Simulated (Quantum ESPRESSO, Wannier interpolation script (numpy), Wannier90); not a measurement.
# Ta: intrinsic spin Hall effect, part 2 of 3

Aim: the intrinsic spin Hall conductivity of Ta and its change with filling.

Quantum ESPRESSO and Wannier90; PBE, plane waves, spinors with spin–orbit coupling; Wannier interpolation.

So far. Step 2 (The state with spin–orbit coupling): The run, held to time reversal, converged; its Fermi energy lies at 18.09 eV on this program's zero.

### Step 7. Check of the interpolation

Level of this step: PBE plane-wave DFT on spinors with spin-orbit coupling, PseudoDojo norm-conserving fully relativistic potentials; Wannier interpolation (Wannier90).

Before any sum the model is held against the path.

The input, w.win:

```
(the same file with)
geninterp = true
```

Run with:

```bash
$ OMP_NUM_THREADS=1 postw90.x w > geninterp.out
```

Output:

```text
[excerpt: banners, tables of k-points and intermediate centres left out]
                                    SYSTEM
                                    ------
                              Lattice Vectors (Ang)
                    a_1     5.276196   0.000000   0.000000
                    a_2     0.000000   5.276196   0.000000
                    a_3     0.000000   0.000000   5.276196
                   Unit Cell Volume:     146.88000  (Ang^3)
                        Reciprocal-Space Vectors (Ang^-1)
                    b_1     1.190855   0.000000   0.000000
                    b_2     0.000000   1.190855   0.000000
                    b_3     0.000000   0.000000   1.190855
 *----------------------------------------------------------------------------*
 |   Site       Fractional Coordinate          Cartesian Coordinate (Ang)     |
 +----------------------------------------------------------------------------+
 | ta   1   0.00000   0.00000   0.00000   |    0.00000   0.00000   0.00000    |
 | ta   2   0.50000   0.50000   0.50000   |    2.63810   2.63810   2.63810    |
 | ta   3   0.25000   0.00000   0.50000   |    1.31905   0.00000   2.63810    |
 | ta   4   0.75000   0.00000   0.50000   |    3.95715   0.00000   2.63810    |
 | ta   5   0.50000   0.25000   0.00000   |    2.63810   1.31905   0.00000    |
 | ta   6   0.50000   0.75000   0.00000   |    2.63810   3.95715   0.00000    |
 | ta   7   0.00000   0.50000   0.25000   |    0.00000   2.63810   1.31905    |
 | ta   8   0.00000   0.50000   0.75000   |    0.00000   2.63810   3.95715    |
 *----------------------------------------------------------------------------*
 *-------------------------------- POSTW90 -----------------------------------*
 |  Number of Wannier Functions               :               144             |
[... cut ...]
 |  Global interpolation k-points defined     :                 F             |
 *----------------------------------------------------------------------------*
 *----------------------------------------------------------------------------*
 *------------------------Generic Band Interpolation--------------------------*
 |  Compute Properties at given k-points      :                 T             |
 |  Calculate band gradients                  :                 F             |
 |  Write data into a single file             :                 T             |
 *----------------------------------------------------------------------------*
 *---------------------------------- K-MESH ----------------------------------*
 +----------------------------------------------------------------------------+
 |                    Distance to Nearest-Neighbour Shells                    |
 |                    ------------------------------------                    |
 |          Shell             Distance (Ang^-1)          Multiplicity         |
 |          -----             -----------------          ------------         |
 +----------------------------------------------------------------------------+
 | The b-vectors are chosen automatically                                     |
 | The following shells are used:                       1                     |
 +----------------------------------------------------------------------------+
 |                        Shell   # Nearest-Neighbours                        |
 |                        -----   --------------------                        |
 |                          1               6                                 |
 +----------------------------------------------------------------------------+
 | Completeness relation is fully satisfied [Eq. (B1), PRB 56, 12847 (1997)]  |
 +----------------------------------------------------------------------------+
 |                  b_k Vectors (Ang^-1) and Weights (Ang^2)                  |
 |                  ----------------------------------------                  |
 |            No.         b_k(x)      b_k(y)      b_k(z)        w_b           |
 |            ---        --------------------------------     --------        |
 +----------------------------------------------------------------------------+
 |                           b_k Directions (Ang^-1)                          |
 |                           -----------------------                          |
 |            No.           x           y           z                         |
 |            ---        --------------------------------                     |
 +----------------------------------------------------------------------------+
 Reading restart information from file w.chk :
 written on   at 00:59:29 ... done
 *---------------------------------------------------------------------------*
 |                      Generic Band Interpolation routines                  |
 *---------------------------------------------------------------------------*
 |                                All done.                                  |
 *---------------------------------------------------------------------------*
 *===========================================================================*
 *===========================================================================*
 All done: postw90 exiting
[key lines of the parts left out:]
|  Fermi energy (eV)                         :             0.000             |
```

Wannier model against the run's bands. The electronic bands at the labelled points (eV, zero at the Fermi level; # counts the bands kept):

```
  point    #37    #38    #39    #40    #41    #42    #43    #44
      Γ  -0.72  -0.72  -0.72  -0.72   0.13   0.13   0.13   0.13
halfway  -0.28  -0.28  -0.18  -0.18   0.19   0.19   0.33   0.33
      X  -0.04  -0.04  -0.04  -0.04   0.31   0.31   0.32   0.32
halfway  -0.27  -0.27  -0.18  -0.18   0.25   0.25   0.47   0.48
      M  -0.39  -0.38  -0.21  -0.20   0.21   0.21   0.48   0.48
halfway  -0.16  -0.16  -0.15  -0.15   0.17   0.17   0.29   0.29
      Γ  -0.72  -0.72  -0.72  -0.72   0.13   0.13   0.13   0.13
halfway  -0.39  -0.38  -0.04  -0.04   0.38   0.39   0.42   0.42
      R  -0.10  -0.10  -0.10  -0.09  -0.08  -0.08  -0.07  -0.07
halfway  -0.29  -0.28  -0.20  -0.20   0.23   0.24   0.32   0.33
      X  -0.04  -0.04  -0.04  -0.04   0.31   0.31   0.32   0.32
```

The same for DFT:

```
point    #37    #38    #39    #40    #41    #42    #43    #44
    Γ  -0.72  -0.72  -0.72  -0.72   0.13   0.13   0.13   0.13
    X  -0.03  -0.03  -0.03  -0.03   0.33   0.33   0.33   0.33
    M  -0.36  -0.36  -0.19  -0.19   0.22   0.22   0.49   0.49
    Γ  -0.72  -0.72  -0.72  -0.72   0.13   0.13   0.13   0.13
    R  -0.09  -0.09  -0.09  -0.09  -0.08  -0.08  -0.08  -0.08
    X  -0.03  -0.03  -0.03  -0.03   0.33   0.33   0.33   0.33
```

Read from the output:

| Item | Value |
| --- | --- |
| miss along the path near the Fermi energy, r.m.s. | 0.0078 eV |
| miss along the path near the Fermi energy, largest | 0.0639 eV |

### Step 8. Berry-phase sums

The spin Berry curvature peaks sharply where spin–orbit coupling splits states near the Fermi energy, so the sum is repeated on finer meshes, and a temperature smooths the occupation step.

A script takes Wannier90's subspace and gauge as they are, with no iterations of its own, and reads the exact spin matrices. Pairs of states closer than 0.02 eV are damped in the spin and orbital sums (the key broadening serves the optics alone). Meshes are rounded to multiples of the Wannier mesh, and the results are averaged over the point group, which imposes its zeros and equalities. 

The input, berry.in:

```
seed = w
model = wannier90
reduce_mesh = true
fermi_energy = 18.08870
temperature = 300
threads = 8
electrons = 40
meshes = 12 12 12  27 27 27  39 39 39
outer_window = 10.05 58.07
frozen_window = 10.05 20.09
broadening = 0.1
```

Run with:

```bash
$ python berry.py berry.in
```

Output:

```text
Wannier interpolation of Berry-phase quantities

 bands 290, functions 144, k-points 27 (3 3 3), neighbours 6
 states in the outer window: 284 to 288; frozen: 50 to 52
 subspace: Omega_I = 144.8755 A^2 [...]; least singular value of the projections 3.07e-02; [...]; share on the trial orbitals 0.9599
 total spread 180.4968 A^2
   n      centre (A)                     spread (A^2)
   1    0.4504    0.4431   -0.4367     1.2763
   2    0.4361    0.4525    0.4403     1.2738
   3    0.4482    0.4139    0.5248     1.2992
   4    0.4161    0.4478   -0.5217     1.2964
   5   -0.5029    0.4798   -0.3847     1.2865
   6   -0.5140    0.4894    0.3620     1.2939
[...]
sums are averaged over 96 operations of the point group (48 with time reversal)
 Fermi level of the model for 40 electrons at 300 K: 18.1124 eV (+24 meV from the typed one)
 model ready after 32 s

 anomalous Hall conductivity at the Fermi level (S/cm)
   mesh            T = 0: yz          zx          xy    |  T: yz          zx          xy       seconds   points summed
   12   12   12          0.0         0.0         0.0  |         0.0         0.0         0.0      28.0      1728
   27   27   27          0.0         0.0         0.0  |         0.0         0.0         0.0      16.9       945
   39   39   39          0.0         0.0         0.0  |         0.0         0.0         0.0      33.7      2268
 mesh 12 12 12: spin Hall z:xy x:yz y:zx    -143.8    -143.8    -143.8; orbital    5456.4    5456.4    5456.4; Nernst   0.000   0.000   0.000
 mesh 27 27 27: spin Hall z:xy x:yz y:zx    -183.9    -183.9    -183.9; orbital    5475.0    5475.0    5475.0; Nernst   0.000   0.000   0.000
 mesh 39 39 39: spin Hall z:xy x:yz y:zx    -147.7    -147.7    -147.7; orbital    5463.6    5463.6    5463.6; Nernst   0.000   0.000   0.000
 largest part removed by the averaging on the shifted mesh 12 12 12 (noise of model and mesh): ahc 5, shc 29, ohc 166

 at the Fermi level, T = 300 K: states below 40.000, density of states 5.108 /eV a cell
[...]
plasma energies xx yy zz (eV):    2.693    2.693    2.693
[...]
spin Hall conductivity ((hbar/e) S/cm); rows current, columns field
   x         0.0        0.0        0.0
             0.0        0.0     -147.7
             0.0      147.7        0.0
   y         0.0        0.0      147.7
             0.0        0.0        0.0
          -147.7        0.0        0.0
   z         0.0     -147.7        0.0
           147.7        0.0        0.0
             0.0        0.0        0.0
 orbital (atom-centred) Hall conductivity ((hbar/e) S/cm); rows current, columns field
   x         0.0        0.0        0.0
             0.0        0.0     5463.6
             0.0    -5463.6        0.0
   y         0.0        0.0    -5463.6
             0.0        0.0        0.0
          5463.6        0.0        0.0
   z         0.0     5463.6        0.0
         -5463.6        0.0        0.0
             0.0        0.0        0.0
[...]
done after 110 s
```

Wall time 1.8 min (8 threads); peak memory 2.7 GiB.

Counting electrons on the dense mesh moves the Fermi energy by +24 meV from the typed one; the mesh and smearing of the self-consistent run and the miss of the model all enter. All sums of the script use the moved value.

The model follows the run's bands within 1.5 eV of the Fermi energy to 7.8 meV r.m.s. and 64 meV at worst, inside the 50 and 400 meV that were set as limits.

On the meshes from coarse to fine the spin Hall component z:xy at 300 K reads -144, -184 and -148 (hbar/e) S/cm. The last step changes it by about 25 %, so the sum is not converged.

T = 300 K, mesh [39, 39, 39]. Table of spin Hall conductivity, z:xy = x:yz = y:zx by shift of the Fermi energy, zero at the neutral filling:

```
shift of the Fermi energy (eV)  spin Hall conductivity, z:xy = x:yz = y:zx ((hbar/e) S/cm)
                         -1.50                                                        30.9
                         -1.40                                                         183
                         -1.30                                                         515
                         -1.20                                                         438
                         -1.10                                                         540
                         -1.00                                                         381
                         -0.90                                                        -118
                         -0.80                                                        -590
                         -0.65                                                        -800
                         -0.55                                                        -472
                         -0.45                                                        -375
                         -0.35                                                        -678
                         -0.25                                                        -285
                         -0.15                                                        -136
                         -0.05                                                        -159
                          0.00                                                        -148
                          0.05                                                        -158
                          0.15                                                        -180
                          0.25                                                        -372
                          0.35                                                        -441
                          0.45                                                        -705
                          0.55                                                       -1036
                          0.65                                                       -1122
                          0.80                                                       -1646
                          0.90                                                       -1762
                          1.00                                                       -1873
                          1.10                                                       -1929
                          1.20                                                       -1959
                          1.30                                                       -1949
                          1.40                                                       -1884
                          1.50                                                       -1614
```

Lorentzian half width 0.1 eV; sound only where both levels lie in the frozen window. Interband conductivity, Re xx = Re yy = Re zz against photon energy:

```
photon energy (eV)  interband conductivity, Re xx = Re yy = Re zz (S/cm)
            0.0000                                                  4490
            0.2500                                                  7928
            0.5000                                                  7407
            0.7500                                                  7241
            1.0000                                                  7541
            1.2500                                                  7663
            1.5000                                                  7367
            1.7500                                                  6691
            2.0000                                                  6436
            2.2500                                                  6175
            2.5000                                                  6115
            2.7500                                                  6199
            3.0000                                                  5971
            3.2500                                                  5956
            3.5000                                                  6344
            3.7500                                                  6330
            4.0000                                                  6818
            4.2500                                                  6320
            4.5000                                                  6714
            4.7500                                                  6790
            5.0000                                                  6933
            5.2500                                                  7259
            5.5000                                                  7798
            5.7500                                                  8630
            6.0000                                                  9044
```

(Part 2 of 3 ends here.)

[Logs and program files are shortened in this print: banners, set-up blocks, solver, clock and traceback lines can be left out without a mark of their own.]

[Logs are printed without paths, hosts, clocks, repeated set-up lines and the standing remarks that a program may print on its own settings, such as how far it seeks lower states.]

[Hosts, paths, dates, database ids (printed as entryN), source tags and the programs' standing remarks are cut or masked in the printed files.]

[Where a cell is said to come from a database of computed structures, the database is the Materials Project.]

[Lattice constants of own cells that a recipe calls measured were typed without a cited source.]

[This study's Quantum ESPRESSO runs used version 7.5.]
